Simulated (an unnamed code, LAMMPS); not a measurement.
# Molecular dynamics of glassy CaAl2SiO6 (110 atoms), part 2 of 2

Aim: follow glassy CaAl2SiO6 (110 atoms) for a short time with forces from DFT, then look at structure and electrons in the last frame.

unnamed code; Kohn-Sham DFT, PBEsol, PAW (set soft_2), plane waves.

The cell: 22 Al, 11 Ca, 66 O and 11 Si. The quench rate of 10 K/ps is many orders above laboratory rates. The network of bonds at the start is that of the classical potential that made the cell. Sampling is at Γ alone, for a cell whose shortest periodic width is 11 Å.

So far, density (g/cm³): step 5 (structure statistics late in the run) 3.02.

### 6. Single point at the last frame

The last frame is solved again with fuller output, to read the electronic structure of a thermally displaced geometry.

input.yaml reads:

```yaml
crystal:
  lattice:
    - [10.97159, 0.0, 0.0]
    - [0.0, 10.97159, 0.0]
    - [0.0, 0.0, 10.97159]
  atoms:
    - { symbol: Al, position: [0.86337, 0.35184, 0.71649] }
    - { symbol: Al, position: [0.24652, 0.97607, 0.15905] }
    - { symbol: Al, position: [0.11233, 0.6235, 0.45993] }
    - { symbol: Al, position: [0.2767, 0.01628, 0.46612] }
    - { symbol: Al, position: [0.85019, 0.62151, 0.10751] }
    - { symbol: Al, position: [0.53227, 0.15186, 0.3574] }
    - { symbol: Al, position: [0.88973, 0.76953, 0.57839] }
    - { symbol: Al, position: [0.66815, 0.36878, 0.50697] }
    - { symbol: Al, position: [0.66953, 0.89772, 0.44427] }
    - { symbol: Al, position: [0.59193, 0.05305, 0.06053] }
    - { symbol: Al, position: [0.3569, 0.66961, 0.30989] }
    - { symbol: Al, position: [0.40686, 0.22349, 0.15602] }
    - { symbol: Al, position: [0.60737, 0.77686, 0.18337] }
    - { symbol: Al, position: [0.32454, 0.89034, 0.89027] }
    - { symbol: Al, position: [0.187, 0.15135, 0.96041] }
    - { symbol: Al, position: [0.79692, 0.11404, 0.30701] }
    - { symbol: Al, position: [0.9813, 0.31457, 0.08953] }
    - { symbol: Al, position: [0.96012, 0.01578, 0.08402] }
    - { symbol: Al, position: [0.42753, 0.18093, 0.58426] }
    - { symbol: Al, position: [0.97184, 0.49118, 0.88348] }
    - { symbol: Al, position: [0.46686, 0.64802, 0.80055] }
    - { symbol: Al, position: [0.43426, 0.48838, 0.61733] }
    - { symbol: Ca, position: [0.81043, 0.63197, 0.37148] }
    - { symbol: Ca, position: [0.7229, 0.10244, 0.58902] }
    - { symbol: Ca, position: [0.73526, 0.80517, 0.92347] }
    - { symbol: Ca, position: [0.86843, 0.07974, 0.84137] }
    - { symbol: Ca, position: [0.06356, 0.76811, 0.00549] }
    - { symbol: Ca, position: [0.04694, 0.86807, 0.31841] }
    - { symbol: Ca, position: [0.1124, 0.54579, 0.20315] }
    - { symbol: Ca, position: [0.17848, 0.29763, 0.67162] }
    - { symbol: Ca, position: [0.26031, 0.47178, 0.93671] }
    - { symbol: Ca, position: [0.16102, 0.96151, 0.69178] }
    - { symbol: Ca, position: [0.43408, 0.26753, 0.82999] }
    - { symbol: O, position: [0.31375, 0.87461, 0.05448] }
    - { symbol: O, position: [0.19607, 0.69423, 0.34283] }
    - { symbol: O, position: [0.04599, 0.25831, 0.49937] }
    - { symbol: O, position: [0.69033, 0.4603, 0.38536] }
    - { symbol: O, position: [0.00177, 0.36322, 0.77972] }
    - { symbol: O, position: [0.21453, 0.79928, 0.80194] }
    - { symbol: O, position: [0.05015, 0.48511, 0.39346] }
    - { symbol: O, position: [0.23874, 0.64579, 0.04441] }
    - { symbol: O, position: [0.76914, 0.2584, 0.81242] }
    - { symbol: O, position: [0.807, 0.89441, 0.53361] }
    - { symbol: O, position: [0.74192, 0.25539, 0.26109] }
    - { symbol: O, position: [0.23953, 0.27357, 0.87066] }
    - { symbol: O, position: [0.71066, 0.15853, 0.01341] }
    - { symbol: O, position: [0.0667, 0.44046, 0.02373] }
    - { symbol: O, position: [0.68023, 0.9718, 0.80789] }
    - { symbol: O, position: [0.97825, 0.11298, 0.6696] }
    - { symbol: O, position: [0.40143, 0.48553, 0.45882] }
    - { symbol: O, position: [0.67448, 0.79035, 0.32369] }
    - { symbol: O, position: [0.65775, 0.0491, 0.37432] }
    - { symbol: O, position: [0.70422, 0.67912, 0.10812] }
    - { symbol: O, position: [0.09381, 0.01612, 0.46912] }
    - { symbol: O, position: [0.26313, 0.95351, 0.31279] }
    - { symbol: O, position: [0.10132, 0.58926, 0.84047] }
    - { symbol: O, position: [0.4075, 0.50296, 0.78401] }
    - { symbol: O, position: [0.8732, 0.11828, 0.44946] }
    - { symbol: O, position: [0.43826, 0.72415, 0.18625] }
    - { symbol: O, position: [0.41111, 0.10002, 0.44587] }
    - { symbol: O, position: [0.30195, 0.87254, 0.55303] }
    - { symbol: O, position: [0.44273, 0.67306, 0.63891] }
    - { symbol: O, position: [0.97954, 0.71588, 0.45511] }
    - { symbol: O, position: [0.16761, 0.61538, 0.60974] }
    - { symbol: O, position: [0.95927, 0.70258, 0.18606] }
    - { symbol: O, position: [0.45602, 0.56461, 0.01574] }
    - { symbol: O, position: [0.02955, 0.16198, 0.02447] }
    - { symbol: O, position: [0.61459, 0.4813, 0.62134] }
    - { symbol: O, position: [0.44646, 0.7234, 0.41523] }
    - { symbol: O, position: [0.2711, 0.13187, 0.10479] }
    - { symbol: O, position: [0.54318, 0.8959, 0.54995] }
    - { symbol: O, position: [0.88963, 0.02012, 0.22084] }
    - { symbol: O, position: [0.84537, 0.48738, 0.20342] }
    - { symbol: O, position: [0.22752, 0.324, 0.37152] }
    - { symbol: O, position: [0.42669, 0.93307, 0.77623] }
    - { symbol: O, position: [0.09366, 0.93466, 0.1278] }
    - { symbol: O, position: [0.32, 0.51408, 0.24432] }
    - { symbol: O, position: [0.61717, 0.44205, 0.15888] }
    [... 26 atom lines left out ...]
    - { symbol: Si, position: [0.432, 0.79439, 0.54621] }
    - { symbol: Si, position: [0.73178, 0.28965, 0.95231] }
    - { symbol: Si, position: [0.53106, 0.43912, 0.03846] }
    - { symbol: Si, position: [0.71166, 0.57731, 0.68686] }
    - { symbol: Si, position: [0.72836, 0.40665, 0.24704] }
    - { symbol: Si, position: [0.12702, 0.6918, 0.73095] }
kpoints:
  mp_grid: { grid: [1, 1, 1] }
hamiltonian:
  xc: pbesol
scf:
  occupations: { method: gaussian, width: 0.025 }
output:
  forces: true
  stress: true
  populations: true
  dos:
    method: { smearing: { sigma: 0.15 } }
    de: 0.1
    projected: { site_lists: { Al: [Al], Ca: [Ca], O: [O], Si: [Si] } }
  eigenvalues: true
  write_density: true
  write_potential: true
  volumetric_format: npy
```

Run with:

```console
> dft run input.yaml --threads 4 --pin off --max-ram 8192MiB --backend cpu --events-out ev --progress --plain --runs-dir out
```

It took 28 s on 4 threads of Arm Neoverse V1, shared host; peak memory 1.8 GiB; 1.8 min of CPU time.

The run gave:

```
free energy                                      : -75273.6929 eV
free energy per atom                             : -684.3063 eV/atom
SCF cycles                                       : 10
pressure                                         : 0.1578 GPa
r.m.s. force component                           : 0.8046 eV/Å
longest force                                    : 2.933 eV/Å
Fermi energy                                     : 7.101 eV
gap (highest filled to lowest empty level) : 3.73 eV
spilling of the projection                       : 0.01229
```

Neighbours are counted within 2.43 Å (O-Al), 3.18 Å (O-Ca), 2.16 Å (O-Si), the cutoffs taken from the dynamics.

Length of the force by element and coordination:

```
element  coordination  atoms  mean length of the force (eV/Å)  spread  least   most
     Al           all     22                             1.38   0.677  0.466   2.93
     Al             4     16                             1.48   0.721  0.520   2.93
     Al             5      5                            0.982   0.382  0.466   1.38
     Al             6      1                             1.66       0   1.66   1.66
     Ca           all     11                            0.693   0.347  0.194   1.33
     Ca             6      3                            0.544   0.252  0.194  0.780
     Ca             7      3                            0.626   0.465  0.215   1.28
     Ca             8      4                            0.846   0.277  0.677   1.33
     Ca            10      1                            0.724       0  0.724  0.724
      O           all     66                             1.17   0.647  0.131   2.89
      O             2      6                             1.41   0.817  0.131   2.77
      O             3     33                             1.16   0.650  0.249   2.89
      O             4     25                             1.13   0.610  0.210   2.51
      O             5      2                             1.12  0.0964   1.02   1.21
     Si           all     11                             1.80   0.359   1.09   2.33
     Si             4     10                             1.77   0.366   1.09   2.33
     Si             5      1                             2.07       0   2.07   2.07
```

Löwdin charges by element and coordination (they lack the spilled electrons, 0.069 e an atom on average):

```
element  coordination  atoms  mean charge (e)  spread   least    most
     Al           all     22             1.25  0.0504    1.11    1.33
     Al             4     16             1.25  0.0541    1.11    1.33
     Al             5      5             1.24   0.038    1.21    1.31
     Al             6      1             1.21       0    1.21    1.21
     Ca           all     11             1.80  0.0168    1.77    1.83
     Ca             6      3             1.79  0.0012    1.78    1.79
     Ca             7      3             1.79  0.0181    1.77    1.80
     Ca             8      4             1.80  0.0171    1.79    1.83
     Ca            10      1             1.82       0    1.82    1.82
      O           all     66           -0.874  0.0822   -1.10  -0.754
      O             2      6           -0.788  0.0239  -0.829  -0.754
      O             3     33           -0.839  0.0513  -0.933  -0.766
      O             4     25           -0.927  0.0754   -1.10  -0.806
      O             5      2            -1.04  0.0488   -1.09  -0.989
     Si           all     11             1.64  0.0372    1.58    1.69
     Si             4     10             1.64  0.0377    1.58    1.69
     Si             5      1             1.61       0    1.61    1.61
```

States in the cell by windows of 1 eV, zero at the Fermi level; the larger projections on atomic orbitals stand beside the total:

```
from (eV)  to (eV)  total   O p  Al p   O s
      -18      -17   19.2   0.1   2.0  14.9
      -17      -16    2.4   0.0   0.2   1.9
      -16      -12    0.0   0.0   0.0   0.0
      -12      -11    0.1   0.0   0.0   0.0
      -11      -10    4.1   2.7   0.0   0.3
      -10       -9   10.9   7.5   0.3   0.7
       -9       -8   19.4  14.1   0.6   0.7
       -8       -7   31.9  24.2   1.7   0.8
       -7       -6   42.6  33.5   3.0   1.3
       -6       -5   60.5  50.8   4.2   1.3
       -5       -4   70.7  63.1   2.9   1.1
       -4       -3   86.7  80.8   1.7   0.8
       -3       -2   61.7  58.5   0.8   0.4
       -2       -1    7.6   7.2   0.1   0.0
       -1        1    0.0   0.0   0.0   0.0
        1        2    1.7   0.1   0.1   0.5
        2        3    0.4   0.0   0.0   0.1
        3        4   15.8   1.7   2.9   1.7
        4        5   46.7   3.7   7.1   3.1
```

Between -26 and -18 eV lie 176 more states.

The levels nearest the highest filled one (over half full), pooled over k-points and spins:

```
level less the highest filled one (eV)  occupation
                                -0.244           2
                                -0.223           2
                                -0.127           2
                               -0.0821           2
                               -0.0253           2
                                     0           2
                                  3.73           0
                                  5.02           0
                                  5.25           0
                                  5.42           0
                                  5.54           0
                                  5.67           0
```

Electrostatic potential energy in the bc plane at fractional x = 0.419, with atoms of Al and Ca and O and Si within 0.2 Å of it. With pseudopotentials it is smooth inside the atoms' cores, unlike the true potential.

Values in eV, 13 rows by 16 columns, each cell a mean:
```
 11  11  10   8   5   5   7   8   6   2   6 -13 -20   5   6   8
  9  10   7 -12 -28  -9   7   9   7   4  -2 -15 -22   3   2   6
  7   9   6 -17 -34 -12   8 -15 -30  -6 -11  -5   7   9 -19 -25
 10  10   7   4   1   2   8  -4 -10   3  -3   3   9  11  -2  -6
 11   6  -5  -5 -11 -30  -4  -6  -7   0 -25 -20   1   3  10  12
 10   2  -5  -5  -1   3   4  -6  -7   4   2  -8 -35 -29   5  11
  7 -17 -11   1   8  10   8 -20 -14  10  11  -3 -22 -15   7  11
  6 -23 -10   9  10   6   0 -16  -7  10   4 -29 -10  10  11  11
 11   9   7   7 -10 -14 -15  -6   7   4  -7  -7   7  12  12  12
 11  10   5   0 -22 -17   3   6   9   6  -3  -8   5  12  12  12
 10   9  -4  -5  -7   5  10  11  12  11   3 -32 -12  11  11  11
 10   9  -1  -7  -9 -11   5   9  10   9   3 -14  -2  10  11  11
 11  11   9   7  -6 -34  -6   6  -7 -19  -5 -27  -8   8  11  11
```
Columns run along b (11.0 Å; values clipped at the 3rd and 97th percentile), rows up along c (11.0 Å). Atoms in or near the plane, at fractional coordinates: Al at (0.22, 0.16), Al at (0.18, 0.58), Al at (0.49, 0.62), Ca at (0.27, 0.83), O at (0.49, 0.46), O at (0.50, 0.78), O at (0.10, 0.45), O at (0.93, 0.78), O at (0.33, 0.05), O at (0.75, 0.91), O at (0.30, 0.29), Si at (0.79, 0.55).

Valence density in the bc plane at fractional x = 0.419, with atoms of Al and Ca and O and Si within 0.2 Å of it. It is the smooth field of the valence electrons, not physical close to the nuclei.

Values in e/Å³, 13 rows by 16 columns, each cell a mean:
```
0.1 0.3 0.2 0.1 0.3 0.5 0.2 0.1 0.6 0.8 0.3 1.9 2.9 0.5 0.1 0.1
0.2 0.2 0.2 1.2 3.2 0.9 0.1 0.3 0.5 0.2 0.3 2.2 3.5 0.6 0.4 0.4
0.4 0.1 0.1 1.6 4.1 1.2 0.2 2.6 4.4 0.7 0.1 0.2 0.2 0.3 3.1 3.8
0.2 0.1 0.1 0.2 0.6 0.8 0.3 1.1 1.7 0.4 0.6 0.5 0.1 0.2 1.5 1.8
0.0 0.1 0.1 0.2 1.8 4.0 0.9 0.1 0.1 0.5 3.5 2.8 0.4 0.1 0.1 0.1
0.1 0.2 0.1 0.1 0.5 0.7 0.3 0.3 0.2 0.2 0.8 0.9 0.3 0.2 0.2 0.1
0.5 2.9 1.6 0.2 0.1 0.1 0.3 3.0 2.4 0.2 0.2 0.9 0.7 0.2 0.1 0.1
0.6 3.7 2.0 0.2 0.1 0.1 0.4 2.4 1.8 0.2 0.7 3.8 1.8 0.2 0.0 0.0
0.1 0.2 0.2 0.3 2.0 2.0 0.4 0.3 0.2 0.1 0.3 0.8 0.4 0.1 0.0 0.0
0.0 0.1 0.1 0.4 3.0 2.6 0.4 0.2 0.2 0.1 0.3 1.1 0.5 0.1 0.0 0.0
0.0 0.1 0.2 0.1 0.3 0.3 0.1 0.1 0.1 0.1 0.7 4.4 2.2 0.1 0.0 0.0
0.0 0.1 0.1 0.1 0.8 2.0 0.6 0.1 0.2 0.3 0.3 1.0 0.6 0.1 0.1 0.0
0.0 0.1 0.1 0.1 1.5 5.2 1.4 0.3 1.6 2.5 0.6 0.3 0.3 0.2 0.1 0.1
```
Columns run along b (11.0 Å), rows up along c (11.0 Å). Atoms in or near the plane, at fractional coordinates: Al at (0.22, 0.16), Al at (0.18, 0.58), Al at (0.49, 0.62), Ca at (0.27, 0.83), O at (0.49, 0.46), O at (0.50, 0.78), O at (0.10, 0.45), O at (0.93, 0.78), O at (0.33, 0.05), O at (0.75, 0.91), O at (0.30, 0.29), Si at (0.79, 0.55).

Mean Löwdin charges: Al +1.25, Ca +1.80, O -0.87, Si +1.64 e (they miss 1.2 % of the electrons, so they add up to more than the cell's charge).

The surroundings of O64, which has 2 bonded neighbours where the commonest count for O is 3, nearest first, numbered as they follow in the input and with coordinates relative to it.

```
 atom      x      y      z  distance (Å)  bonds  Löwdin charge (e)     Fx     Fy  Fz (eV/Å)
  O64   0.00   0.00   0.00          0.00      2              -0.80   0.13   0.02      -0.02
Si110  -0.45   0.84   1.33          1.63      4               1.58  -0.86   0.41       1.24
  Al3  -0.61   0.09  -1.64          1.75      4               1.23  -0.32   0.77       0.13
  O56  -0.73  -0.29   2.53          2.65      4              -0.86   0.10   0.98      -1.46
  O91  -1.82   1.81   0.93          2.73      3              -0.85   1.12  -0.69       0.56
  O63  -2.06   1.10  -1.70          2.89      4              -0.99  -0.36   0.03       0.32
  O39   0.51   2.02   2.11          2.96      4              -0.87  -1.15  -2.09      -0.77
  O40  -1.29  -1.43  -2.37          3.06      4              -0.87   0.31   0.68       1.03
  O35   0.31   0.87  -2.93          3.07      4              -0.93   0.26  -0.58      -0.09
  O62   3.02   0.63   0.32          3.10      3              -0.77  -0.60   0.44       0.17
```

The column of bonds counts only the pairs O-Al within 2.43 Å, O-Ca within 3.18 Å, O-Si within 2.16 Å; other neighbours, such as metal atoms beside each other in a compound, aren't counted, and periodic images can show an atom twice.

### 7. Outcome

```json
{"mean temperature, second half": "352.1 K", "temperature swing, second half": "20.06 K", "slope of the conserved energy against time, by least squares": "-0.2315 meV/atom/ps", "free energy per atom": "-684.3063 eV/atom", "pressure": "0.1578 GPa", "r.m.s. force component": "0.8046 eV/Å", "gap (highest filled to lowest empty level)": "3.73 eV", "wall time of the 3 DFT runs": "34 min"}
```

Over the second half of 246 fs the temperature averages 352 K with swings of 20 K r.m.s. The conserved energy stays within 0.17 meV/atom, peak to peak. The mean temperature of 352 K lies well off the 300 K of the input, so the thermostat hasn't yet brought the run to equilibrium. The count of bonds goes from 219 in the first frame to 221 in the last, by one set of cutoffs: 3 pairs passed out of them and 5 came within. The run spans 0.25 ps, too short for its means to be equilibrium values. By these cutoffs 73 % of Al atoms have 4, 36 % of Ca atoms have 8, 50 % of O atoms have 3 and 91 % of Si atoms have 4 bonded neighbours. 70 % of the oxygens bridge two formers (Si and Al) and 9 % are non-bridging; 21 % join three.

The highest filled and lowest empty levels differ by 3.73 eV (at Γ alone); a semilocal functional tends to put such gaps too low. In a disordered cell it changes from sample to sample, and tail or defect levels can set it.

Caveats: The starting topology of bonds comes from the classical model; in DFT 3 of its 219 bonded pairs passed out of the cutoffs and 5 came within them. The stress is far from hydrostatic: its diagonal is -1.3, -0.9, 2.7 GPa, compression counted positive. The pressure of a single frame lacks the kinetic term, about 0.40 GPa here.

Against the measurements quoted at the start:

```
             quantity  measured  this cell  difference             method of the measurement
nearest Si–O distance     1.6 Å     1.64 Å      +2.5 %  high-energy XRD, Gaussian fit to PDF
nearest Al–O distance    1.75 Å     1.79 Å      +2.3 %  high-energy XRD, Gaussian fit to PDF
 number of O about Al      3.95       4.32      +9.3 %  high-energy XRD, Gaussian fit to PDF
nearest Ca–O distance    2.34 Å     2.37 Å      +1.3 %  high-energy XRD, Gaussian fit to PDF
 number of O about Ca       5.3       7.36     +38.9 %  high-energy XRD, Gaussian fit to PDF
```

The cell differs from the measured distances by up to 2.5 % and neighbour counts by up to 38.9 %. Distances of this cell are positions of the first main peak of g(r), or bond means where the peak is narrow; means over all bonds within a cutoff lie farther out for broad shells. The network comes from the model that made the cell; in DFT 3 of its 219 bonded pairs passed out of the cutoffs and 5 came within them. Our coordination numbers hang on a cutoff, and experiments count neighbours in their own ways.

[Logs are printed without paths, hosts, clocks, repeated set-up lines and the standing remarks that a program may print on its own settings, such as how far it seeks lower states.]

[Hosts, paths, dates, database ids (printed as entryN), source tags and the programs' standing remarks are cut or masked in the printed files.]
